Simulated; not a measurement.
# Pd/AlN/Re: the effect of an inserted layer, part 2 of 7

The clean Pd/AlN/Re junction against two with a changed interface. The lower electrode is Pd fcc(111), the upper one Re hcp(0001); the barrier is AlN rock salt(111) (N and N faces). In the first transport cell, after relaxation, the nearest pair of electrode and barrier is Pd–N at 1.93 Å, along the normal, at the lower face and Re–N at 1.86 Å, along the normal, at the upper one. Added layers are forced onto the same net, whatever their own spacing. All share a net of side 2.786 Å, which strains the lower electrode by +0.0 %, the upper one by +0.6 % and the barrier by -3.2 %, against typed lattice constants near PBE's. The first steps treat the bulk electrodes alone.

PBE DFT, plane waves, PAW files (the session's first sound run).

So far: The structure; Layer spacing of the electrode, 3 atoms, electrode Pd fcc(111).

## Step 3: Layer spacing of the electrode, 2 atoms, electrode Re hcp(0001)

System of this step: Re. It takes space group P6_3/mmc (No. 194, hexagonal). Conventional cell: a = 2.786 Å, b = 2.786 Å, c = 4.462 Å, α = 90.00°, β = 90.00°, γ = 120.00°. Nearest to Re lie 12 Re at 2.75 to 2.79 Å.

The electrode is held to the junction's net and relaxed along the normal; its spacing is used for the ideal lead layers.

input.yaml

```yaml
crystal:
  lattice:
    - [2.786, 0.0, 0.0]
    - [-1.393, 2.4127467749, 0.0]
    - [0.0, 0.0, 4.4618859206]
  atoms:
    - { symbol: Re, position: [0.0, 0.0, 0.0] }
    - { symbol: Re, position: [0.3333333333, 0.6666666667, 0.5] }
kpoints:
  mp_grid: { grid: [18, 18, 7] }
scf:
  occupations: { method: fermi_dirac, width: 0.1 }
  max_iter: 150
hamiltonian:
  xc: pbe
relax:
  f_tol: 0.01
  max_steps: 40
  cell: { fix: [a, b, angles] }
```

The run is started by

```
$ dft run input.yaml --threads 4 --pin off --max-ram 10240MiB --backend cpu --events-out ev --progress --plain --runs-dir out
```

Numbers of over 12 decimals in the logs are rounded to 6 here.

Log:

```text
[...]
Crystal: 2 atoms, lattice volume = 29.992 Å³
Basis set: ecut = 420 eV, 579 PW (Γ), exchange–correlation on 40×40×60 points (8 copies of the dense FFT grid, shifted against one another)
Bands: 19, of which v1, the nominal top of the filled ones, is band 15 counted from 1 (14 counted from 0)
Symmetry: 24 space group operations
[...]
k-points: 148 of 2268
[...]
SCF iter   1: F=—  HF=-21736.175939 eV  |F-HF|=—  |Δ(HF+E_count)|=         —  Δρ=7.72e-3  dr2=6.12e-3  ethr=1.77e-3  ⟨swp⟩=5.1  Hψ=12407  notcnv=0
[...]
SCF iter   6: F=-21736.179858 eV  HF=-21736.179858 eV  |F-HF|=6.18e-11  |Δ(HF+E_count)|=  1.82e-10  Δρ=3.06e-6  dr2=8.16e-10  ethr=6.27e-11  ⟨swp⟩=2.0  Hψ=9076  notcnv=0
SCF 1 converged in 6 iterations: F = -21736.179858 eV  dr2 = 8.16e-10
[...]
relax step   1: F+E_penalty+E_count = -21736.17985774 eV  Δ(F+E_penalty+E_count) = +0.000e0 eV  max|allowed force component| = 5.782e-17 eV/Å  Δτ_max = 0.0000 Å  P = -0.935 GPa  Ω = 29.992 Å³  fix = [a, b, alpha, beta, gamma]  reactions: a -1.995, b -1.995 GPa  (6 SCF iters, dr2 threshold 1.00e-7 eV, accepted)
Crystal: 2 atoms, lattice volume = 30.143 Å³
Basis set: ecut = 420 eV, 591 PW (Γ), exchange–correlation on 40×40×60 points (8 copies of the dense FFT grid, shifted against one another)
[...]
SCF iter   1: F=—  HF=-21736.179298 eV  |F-HF|=—  |Δ(HF+E_count)|=         —  Δρ=9.08e-4  dr2=1.83e-4  ethr=3.66e-7  ⟨swp⟩=2.8  Hψ=15146  notcnv=0
eigensolver tolerance schedule calibrated: the retry pair's looser diagonalisation under-reported the residual by θ = 0.40 (0.10/decade); ethr = c·dr2/N_el runs at the constant in force after the calibration composes with the one it found (an armed cap, an earlier calibration), c = 9.5e-2
[...]
SCF iter   2: F=—  HF=-21736.179268 eV  |F-HF|=—  |Δ(HF+E_count)|=   2.99e-5  Δρ=2.82e-4  dr2=9.84e-6  ethr=3.66e-7  ⟨swp⟩=2.4  Hψ=4333  notcnv=0
[...]
SCF iter   6: F=-21736.179267 eV  HF=-21736.179267 eV  |F-HF|=7.28e-12  |Δ(HF+E_count)|=  1.09e-11  Δρ=1.52e-7  dr2=1.73e-12  ethr=1.00e-12  ⟨swp⟩=1.0  Hψ=6356  notcnv=0
SCF 2 converged in 6 iterations: F = -21736.179267 eV  dr2 = 1.73e-12
relax step   2: F+E_penalty+E_count = -21736.17926694 eV  Δ(F+E_penalty+E_count) = +5.908e-4 eV  max|allowed force component| = 7.401e-17 eV/Å  Δτ_max = 0.0000 Å  P = -2.751 GPa  Ω = 30.143 Å³  energy of the carried Pulay correction = -1.561e-4 eV  fix = [a, b, alpha, beta, gamma]  (6 SCF iters, dr2 threshold 2.00e-7 eV, rejected (line search))
Crystal: 2 atoms, lattice volume = 30.047 Å³
[...]
SCF iter   6: F=-21736.180000 eV  HF=-21736.180000 eV  |F-HF|=3.64e-12  |Δ(HF+E_count)|=  1.09e-11  Δρ=7.80e-8  dr2=5.52e-13  ethr=1.00e-12  ⟨swp⟩=4.0  Hψ=11803  notcnv=0
SCF 3 converged in 6 iterations: F = -21736.180000 eV  dr2 = 5.52e-13
relax step   3: F+E_penalty+E_count = -21736.18000041 eV  Δ(F+E_penalty+E_count) = -1.427e-4 eV  max|allowed force component| = 1.688e-16 eV/Å  Δτ_max = 0.0000 Å  P = -1.600 GPa  Ω = 30.047 Å³  energy of the carried Pulay correction = -5.654e-5 eV  fix = [a, b, alpha, beta, gamma]  reactions: a -2.393, b -2.393 GPa  (6 SCF iters, accepted)
[...]
SCF iter   8: F=-21736.180057 eV  HF=-21736.180057 eV  |F-HF|=1.09e-11  |Δ(HF+E_count)|=  7.28e-12  Δρ=1.61e-10  dr2=4.49e-18  ethr=1.00e-12  ⟨swp⟩=1.4  Hψ=6338  notcnv=0
SCF 4 converged in 8 iterations: F = -21736.180057 eV  dr2 = 4.49e-18
relax step   4: F+E_penalty+E_count = -21736.18005662 eV  Δ(F+E_penalty+E_count) = -5.621e-5 eV  max|allowed force component| = 1.550e-16 eV/Å  Δτ_max = 0.0000 Å  P = -1.600 GPa  Ω = 30.047 Å³  fix = [a, b, alpha, beta, gamma]  reactions: a -2.394, b -2.394 GPa  stress off target by 1.16e-2 GPa on what of the cell is left free  SCF on the basis re-selected at this cell (its energy is not comparable with the rows above)  (8 SCF iters)
[...]
SCF converged after 8 iterations
Free energy (F): -21736.180057 eV
[...]
Internal energy: -21736.125973 eV  (E = F + TS)
E sigma→0 (E₀):  -21736.153015 eV
Entropy (-TS):   -0.054084 eV (-27.042 meV/atom)
Fermi energy:    23.407913 eV
[...]
--- Stress (GPa, compression-positive) ---
       -2.393888       0.000000      -0.000000
        0.000000      -2.393888      -0.000000
       -0.000000      -0.000000      -0.011625
  P = ⅓ Tr σ = -1.5998 GPa (-15.998 kbar)
--- Relaxed structure (3 steps of the walk, 2 accepted, 1 SCFs on fresh bases) ---
[...]
cell:  # Å, volume = 30.0469 Å³
    - [2.786000, 0, 0.0]
    - [-1.393000, 2.412747, 0.0]
    - [0.0, 0.0, 4.469997]
  atoms:
    - { symbol: Re, position: [9.251858539620032e-18, -5.0885221963063393e-17, 0.0] }
    - { symbol: Re, position: [0.333333, 0.666667, 0.500000] }
```

Elapsed: 4.3 s, on 4 threads of Arm Neoverse V1, shared host; peak memory 0.37 GiB.

The steps of the relaxation:

```
step  energy less that of the first step (eV)  largest force component (eV/Å)  pressure (GPa)  volume (Å³)
   1                                   0.0000                          0.0000           -0.94        29.99
   2                                   0.0006                          0.0000           -2.75        30.14
   3                                  -0.0001                          0.0000           -1.60        30.05
  4*                                  -0.0002                          0.0000           -1.60        30.05
```

Relaxation steps marked * repeat the geometry before them on a plane-wave basis chosen anew for their cell, so energy and pressure can jump there. Relaxation step 2 was tried and not accepted.

The run keeps the 24 symmetry operations that it works with, so distortions that break them were not tested.

```
conventional cell, symmetrised  before  after  change
                         a (Å)   2.786  2.786  -0.0 %
                         b (Å)   2.786  2.786  -0.0 %
                         c (Å)   4.462  4.470  +0.2 %
              volume (Å³/atom)   15.00  15.02  +0.2 %
```

The relaxed structure:

```cif
data_structure
_symmetry_space_group_name_H-M 'P 1'
_symmetry_Int_Tables_number 1
_cell_length_a 2.7860
_cell_length_b 2.7860
_cell_length_c 4.4700
_cell_angle_alpha 90.000
_cell_angle_beta 90.000
_cell_angle_gamma 120.000
_cell_volume 30.05
loop_
_atom_site_label
_atom_site_type_symbol
_atom_site_fract_x
_atom_site_fract_y
_atom_site_fract_z
_atom_site_occupancy
Re1 Re 0.00000 0.00000 0.00000 1
Re2 Re 0.33333 0.66667 0.50000 1
```

This step gave:

| Quantity | Value |
| --- | --- |
| free energy | -21736.1801 eV |
| Fermi energy | 23.41 eV |
| pressure | -1.600 GPa |

The cell grew by 0.2 % in volume.

## Step 4: Relaxation, 17 atoms

System of this step: Pd/AlN/Re. The cell holds 17 atoms: 4 Pd, 5 N, 4 Al and 4 Re. Its edges and angles: a = 2.786 Å, b = 2.786 Å, c = 43.547 Å, α = 90.0°, β = 90.0°, γ = 120.0°. Vacuum lies along c.

The starting distances are typed guesses, too rough for a quantity that is exponential in distance. A short slab in vacuum serves: only the barrier and the layers next to it are taken over, and later cells can add or drop layers in the barrier's middle. The dipole correction removes the field that unlike faces would set up across the vacuum.

input.yaml

```yaml
crystal:
  lattice:
    - [2.786, 0.0, 0.0]
    - [-1.393, 2.4127467749, 0.0]
    - [0.0, 0.0, 43.5465298152]
  atoms:
    - { symbol: Pd, position: [0.0, 0.0, 0.1837115388] }
    - { symbol: Pd, position: [0.33333333, 0.66666667, 0.2359490071] }
    - { symbol: Pd, position: [0.66666667, 0.33333333, 0.2881864754] }
    - { symbol: Pd, position: [0.0, 0.0, 0.3404239437] }
    - { symbol: "N", position: [0.0, 0.0, 0.3897964197] }
    - { symbol: Al, position: [0.33333333, 0.66666667, 0.4173801892] }
    - { symbol: "N", position: [0.66666667, 0.33333333, 0.4449639587] }
    - { symbol: Al, position: [0.0, 0.0, 0.4725477282] }
    - { symbol: "N", position: [0.33333333, 0.66666667, 0.5001314976] }
    - { symbol: Al, position: [0.66666667, 0.33333333, 0.5277152671] }
    - { symbol: "N", position: [0.0, 0.0, 0.5552990366] }
    - { symbol: Al, position: [0.33333333, 0.66666667, 0.5828828061] }
    - { symbol: "N", position: [0.66666667, 0.33333333, 0.6104665756] }
    - { symbol: Re, position: [0.66666667, 0.33333333, 0.6625947247] }
    - { symbol: Re, position: [0.0, 0.0, 0.7138259702] }
    - { symbol: Re, position: [0.66666667, 0.33333333, 0.7650572157] }
    - { symbol: Re, position: [0.0, 0.0, 0.8162884612] }
kpoints:
  mp_grid: { grid: [12, 12, 1] }
scf:
  occupations: { method: fermi_dirac, width: 0.1 }
  max_iter: 150
hamiltonian:
  xc: pbe
efield:
  axis: 3
  dipole_correction: true
relax:
  f_tol: 0.04
  max_steps: 60
output:
  forces: true
```

Log:

```text
[...]
Crystal: 17 atoms, lattice volume = 292.716 Å³
Basis set: ecut = 420 eV, 5773 PW (Γ), exchange–correlation on 40×40×600 points (8 copies of the dense FFT grid, shifted against one another)
Bands: 102, of which v1, the nominal top of the filled ones, is band 85 counted from 1 (84 counted from 0)
Symmetry: 6 space group operations
[...]
k-points: 19 of 144 (time reversal used)
[...]
SCF iter   1: F=—  HF=-75437.574902 eV  |F-HF|=—  |Δ(HF+E_count)|=         —  Δρ=2.50e-2  dr2=1.10e2  ethr=1.77e-3  p=0.001 e·Å  D=6.58e-4 V/Å  ΔV_dip=-0.03 eV  dr2_dipole=8.29e1  V_vac-E_F(+/−)=5.19/5.21 eV  ⟨swp⟩=8.6  Hψ=9049  notcnv=0  defer=24
efield: sawtooth ramp at fractional position 0.9500 (placed from the atoms, in the widest stretch of the axis that holds none; the zero of the levels goes with the place), width 0.1000; the density the first Hamiltonian is built on has a dipole p = 0.001 e·Å; the dipole correction subtracts the counter field D = 6.58e-4 V/Å, which shifts the + side's vacuum level by -0.03 eV against the − side's; the planar-averaged density in the ramp window peaks in size at 1.1e-4 e/Å³
[...]
SCF iter   2: F=—  HF=-75437.291911 eV  |F-HF|=—  |Δ(HF+E_count)|=   2.83e-1  Δρ=6.77e-3  dr2=2.35e0  ethr=1.77e-3  p=0.010 e·Å  D=6.13e-3 V/Å  ΔV_dip=-0.27 eV  dr2_dipole=9.45e-1  V_vac-E_F(+/−)=4.94/5.20 eV  ⟨swp⟩=2.3  Hψ=2417  notcnv=0  defer=70
[...]
SCF iter   8: F=-75437.264715 eV  HF=-75437.264731 eV  |F-HF|=1.60e-5  |Δ(HF+E_count)|=   2.87e-7  Δρ=3.08e-5  dr2=1.74e-5  ethr=2.37e-8  p=0.008 e·Å  D=5.25e-3 V/Å  ΔV_dip=-0.23 eV  dr2_dipole=1.41e-6  V_vac-E_F(+/−)=4.99/5.22 eV  ⟨swp⟩=4.8  Hψ=6667  notcnv=0
SCF 1 converged in 8 iterations: F = -75437.264715 eV  dr2 = 1.74e-5
[...]
relax step   1: F+E_penalty+E_count = -75437.26471467 eV  Δ(F+E_penalty+E_count) = +0.000e0 eV  max|allowed force component| = 2.533e0 eV/Å  Δτ_max = 0.0000 Å  (8 SCF iters, dr2 threshold 4.00e-5 eV, accepted)
[...]
SCF iter   1: F=—  HF=-75438.419409 eV  |F-HF|=—  |Δ(HF+E_count)|=         —  Δρ=2.02e-2  dr2=6.03e0  ethr=3.10e-3  p=0.008 e·Å  D=5.25e-3 V/Å  ΔV_dip=-0.23 eV  dr2_dipole=9.07e-1  V_vac-E_F(+/−)=4.98/5.21 eV  ⟨swp⟩=4.7  Hψ=5363  notcnv=0  defer=46
efield: sawtooth ramp at fractional position 0.9500 (handed on by an earlier solve), width 0.1000; the density the first Hamiltonian is built on has a dipole p = 0.008 e·Å; the dipole correction subtracts the counter field D = 5.25e-3 V/Å, which shifts the + side's vacuum level by -0.23 eV against the − side's; the planar-averaged density in the ramp window peaks in size at 8.9e-6 e/Å³
[...]
SCF iter   2: F=—  HF=-75438.245028 eV  |F-HF|=—  |Δ(HF+E_count)|=   1.74e-1  Δρ=8.09e-3  dr2=1.01e0  ethr=3.10e-3  p=0.021 e·Å  D=1.29e-2 V/Å  ΔV_dip=-0.56 eV  dr2_dipole=2.91e-1  V_vac-E_F(+/−)=4.68/5.24 eV  ⟨swp⟩=2.0  Hψ=3183  notcnv=0  defer=79
[...]
SCF iter   7: F=-75438.146224 eV  HF=-75438.146239 eV  |F-HF|=1.52e-5  |Δ(HF+E_count)|=   1.01e-5  Δρ=4.07e-5  dr2=1.74e-5  ethr=5.92e-8  p=0.014 e·Å  D=8.58e-3 V/Å  ΔV_dip=-0.37 eV  dr2_dipole=7.82e-8  V_vac-E_F(+/−)=4.87/5.24 eV  ⟨swp⟩=3.1  Hψ=7418  notcnv=0
SCF 2 converged in 7 iterations: F = -75438.146224 eV  dr2 = 1.74e-5
[...]
relax step   2: F+E_penalty+E_count = -75438.14622372 eV  Δ(F+E_penalty+E_count) = -8.815e-1 eV  max|allowed force component| = 2.160e0 eV/Å  Δτ_max = 0.1948 Å  (7 SCF iters, dr2 threshold 1.00e-4 eV, accepted)
SCF iter   1: F=—  HF=-75438.515033 eV  |F-HF|=—  |Δ(HF+E_count)|=         —  Δρ=1.77e-2  dr2=3.48e1  ethr=3.10e-3  p=0.014 e·Å  D=8.58e-3 V/Å  ΔV_dip=-0.37 eV  dr2_dipole=3.30e1  V_vac-E_F(+/−)=4.78/5.15 eV  ⟨swp⟩=4.7  Hψ=5499  notcnv=0  defer=55
[...]
SCF iter   7: F=-75438.258594 eV  HF=-75438.258615 eV  |F-HF|=2.08e-5  |Δ(HF+E_count)|=   1.06e-5  Δρ=4.82e-5  dr2=2.53e-5  ethr=5.92e-8  p=0.012 e·Å  D=7.69e-3 V/Å  ΔV_dip=-0.33 eV  dr2_dipole=1.04e-7  V_vac-E_F(+/−)=4.91/5.25 eV  ⟨swp⟩=3.3  Hψ=7638  notcnv=0
SCF 3 converged in 7 iterations: F = -75438.258594 eV  dr2 = 2.53e-5
[...]
relax step   3: F+E_penalty+E_count = -75438.25859399 eV  Δ(F+E_penalty+E_count) = -1.124e-1 eV  max|allowed force component| = 4.560e0 eV/Å  Δτ_max = 0.1948 Å  (7 SCF iters, dr2 threshold 1.00e-4 eV, accepted)
[...]
relax step   4: F+E_penalty+E_count = -75438.66248890 eV  Δ(F+E_penalty+E_count) = -4.039e-1 eV  max|allowed force component| = 1.648e0 eV/Å  Δτ_max = 0.2000 Å  (7 SCF iters, dr2 threshold 1.00e-4 eV, accepted)
[...]
relax step   5: F+E_penalty+E_count = -75438.73385339 eV  Δ(F+E_penalty+E_count) = -7.136e-2 eV  max|allowed force component| = 1.037e0 eV/Å  Δτ_max = 0.1757 Å  (7 SCF iters, dr2 threshold 1.00e-4 eV, accepted)
[...]
relax step   6: F+E_penalty+E_count = -75438.75953648 eV  Δ(F+E_penalty+E_count) = -2.568e-2 eV  max|allowed force component| = 7.622e-2 eV/Å  Δτ_max = 0.0580 Å  (6 SCF iters, dr2 threshold 1.00e-4 eV, accepted)
SCF iter   1: F=—  HF=-75438.761379 eV  |F-HF|=—  |Δ(HF+E_count)|=         —  Δρ=1.19e-3  dr2=8.23e-2  ethr=4.65e-4  p=0.012 e·Å  D=7.48e-3 V/Å  ΔV_dip=-0.33 eV  dr2_dipole=3.28e-2  V_vac-E_F(+/−)=4.91/5.24 eV  ⟨swp⟩=2.2  Hψ=2741  notcnv=0  defer=80
[...]
SCF iter   8: F=-75438.760626 eV  HF=-75438.760626 eV  |F-HF|=2.45e-8  |Δ(HF+E_count)|=   4.37e-8  Δρ=2.52e-6  dr2=5.62e-8  ethr=5.92e-11  p=0.012 e·Å  D=7.66e-3 V/Å  ΔV_dip=-0.33 eV  dr2_dipole=4.74e-9  V_vac-E_F(+/−)=4.90/5.23 eV  ⟨swp⟩=4.8  Hψ=6645  notcnv=0
SCF 7 converged in 8 iterations: F = -75438.760626 eV  dr2 = 5.62e-8
relax step   7: F+E_penalty+E_count = -75438.76062586 eV  Δ(F+E_penalty+E_count) = -1.089e-3 eV  max|allowed force component| = 2.948e-2 eV/Å  Δτ_max = 0.0117 Å  (8 SCF iters, accepted)
SCF converged after 8 iterations
Free energy (F): -75438.760626 eV
[...]
Internal energy: -75438.342096 eV  (E = F + TS)
E sigma→0 (E₀):  -75438.551361 eV
Entropy (-TS):   -0.418530 eV (-24.619 meV/atom)
Fermi energy:    9.888270 eV
Dipole field:    D = 0.007739 V/Å  (p = 0.012519 e·Å, saw-weighted, corrected)
Work function:   Φ+ = 4.8986 eV   Φ− = 5.2358 eV
Levels:          The Fermi level and band energies are counted from a zero that moves with the ramp; work functions are not
[...]
--- Forces (eV/Å), atoms counted from 1 ---
  atom   1  Pd     0.00000000    -0.00000000    -0.00056041
  atom   2  Pd     0.00000000    -0.00000000    -0.00083791
  atom   3  Pd     0.00000000    -0.00000000     0.00068280
  atom   4  Pd     0.00000000     0.00000000    -0.00294156
  atom   5  N      0.00000000     0.00000000    -0.00816664
  atom   6  Al     0.00000000    -0.00000000     0.01610843
  atom   7  N     -0.00000000     0.00000000    -0.01502427
  atom   8  Al     0.00000000    -0.00000000     0.01982203
  atom   9  N     -0.00000000    -0.00000000    -0.01606012
  atom  10  Al     0.00000000     0.00000000     0.01723514
  atom  11  N      0.00000000    -0.00000000    -0.01632610
  atom  12  Al     0.00000000     0.00000000     0.02947902
  atom  13  N     -0.00000000    -0.00000000    -0.02737748
  atom  14  Re     0.00000000    -0.00000000     0.00707351
  atom  15  Re    -0.00000000     0.00000000    -0.00710969
  atom  16  Re     0.00000000    -0.00000000     0.00338507
  atom  17  Re    -0.00000000     0.00000000     0.00063908
  max |Σ_I F_I| component: 2.09e-5 eV/Å
--- Relaxed structure (7 steps of the walk, 7 accepted, 0 SCFs on fresh bases) ---
  F+E_penalty+E_count = -75438.76062586 eV   max|allowed force component| = 2.948e-2 eV/Å
  atoms:
    - { symbol: Pd, position: [1.5863612795977768e-17, -2.0564701005519312e-17, 0.192033] }
    - { symbol: Pd, position: [0.333333, 0.666667, 0.244599] }
    - { symbol: Pd, position: [0.666667, 0.333333, 0.297037] }
    - { symbol: Pd, position: [1.70627962018103e-17, -2.0027444684217815e-17, 0.349550] }
    - { symbol: N, position: [9.55005293939674e-18, -2.3393292467313877e-17, 0.393883] }
    - { symbol: Al, position: [0.333333, 0.666667, 0.418293] }
    - { symbol: N, position: [0.666667, 0.333333, 0.446661] }
    - { symbol: Al, position: [4.586494291617754e-18, -2.5617058445645744e-17, 0.473305] }
    - { symbol: N, position: [0.333333, 0.666667, 0.500874] }
    - { symbol: Al, position: [0.666667, 0.333333, 0.527633] }
    - { symbol: N, position: [3.0609912549257563e-18, -2.6300511990483626e-17, 0.555033] }
    - { symbol: Al, position: [0.333333, 0.666667, 0.582179] }
    - { symbol: N, position: [0.666667, 0.333333, 0.608245] }
    - { symbol: Re, position: [0.666667, 0.333333, 0.650870] }
    - { symbol: Re, position: [-9.849183064454619e-18, -3.2084508607228185e-17, 0.704900] }
    - { symbol: Re, position: [0.666667, 0.333333, 0.756667] }
[...]
```

The job ended after 96 s (4 threads; peak memory 1.1 GiB; 6.3 min of CPU time).

This run has no spin polarisation although its electron count is odd.

Relaxation path:

```
step  energy less that of the first step (eV)  largest force component (eV/Å)
   1                                   0.0000                          2.5327
   2                                  -0.8815                          2.1598
   3                                  -0.9939                          4.5599
   4                                  -1.3978                          1.6485
   5                                  -1.4691                          1.0368
   6                                  -1.4948                          0.0762
   7                                  -1.4959                          0.0295
```

The run keeps the 6 symmetry operations that it works with, so distortions that break them were not tested.

The atoms that moved most (Å):

```
atom     dx     dy      dz  length
Re14  0.000  0.000  -0.511   0.511
Re17  0.000  0.000  -0.472   0.472
 Pd4  0.000  0.000   0.397   0.397
Re15  0.000  0.000  -0.389   0.389
 Pd3  0.000  0.000   0.385   0.385
 Pd2  0.000  0.000   0.377   0.377
Re16  0.000  0.000  -0.365   0.365
 Pd1  0.000  0.000   0.362   0.362
```

Numbers from this step:

```
free energy               : -75438.7606 eV
Fermi energy              : 9.888 eV
work function, upper face : 4.899 eV
work function, lower face : 5.236 eV
dipole moment             : 0.01252 e·Å
dipole field              : 0.007739 V/Å
```

The largest force component on a free atom ends at 0.029 eV/Å. The work functions of the outer faces are 5.24 and 4.90 eV.

[end of part 2 of 7]

[Logs are printed without paths, hosts, clocks, repeated set-up lines and the standing remarks that a program may print on its own settings, such as how far it seeks lower states.]

[Hosts, paths, dates, database ids (printed as entryN), source tags and the programs' standing remarks are cut or masked in the printed files.]
